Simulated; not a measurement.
Records of electronic-structure calculations.

Pb(100) + 4 layers Li(100) / 4.0 Å vacuum / Pb(100): current against voltage. The cell holds 24 atoms: 20 Pb and 4 Li. Cell: a = 3.501 Å, b = 3.501 Å, c = 69.970 Å, α = 90.0°, β = 90.0°, γ = 90.0°. It derives from Pb and Li. Regions: left lead, 14 atoms (10 Pb and 4 Li); right lead, 10 atoms (10 Pb). Vacuum lies along c. The calculation used plane-wave DFT, PBE, PAW files; density and current solved under bias between two reservoirs (Landauer), atoms on ideal sites; PAW set soft_1 (and 1 further level or step), with cutoff 420 eV, 6×6×1 k-mesh, Fermi-Dirac occupations, smearing width 0.1 eV, lead face Pb(100), overlayer Li(100), overlayer layers 4, gap 4 A, plane to plane, PAW set soft 1 in one of its runs. The conductance at 0 V is 2.1e14 S/m² and the current density at -1 V is -2.16e14 A/m². The current density at -0.5 V is -1.10e14 A/m². The current density at 0.5 V is 1.12e14 A/m² and the current density at 1 V is 2.30e14 A/m². The voltage drop at 1 V is 0.852 V. It took 1 run, 23 min in all on 4 threads of Arm Neoverse V1, shared host (the runs of this entry). The junction passes 2.3e14 A/m² at 1 V and has a conductance of 2.1e14 S/m² at 0 V. With 0.33 G0 per surface cell the junction lies between tunnelling and contact. The program's warnings: xc potential rough in thin density. Spin-orbit coupling is left out, which matters for Pb.

[Hosts, paths, dates, database ids (printed as entryN), source tags and the programs' standing remarks are cut or masked in the printed files.]
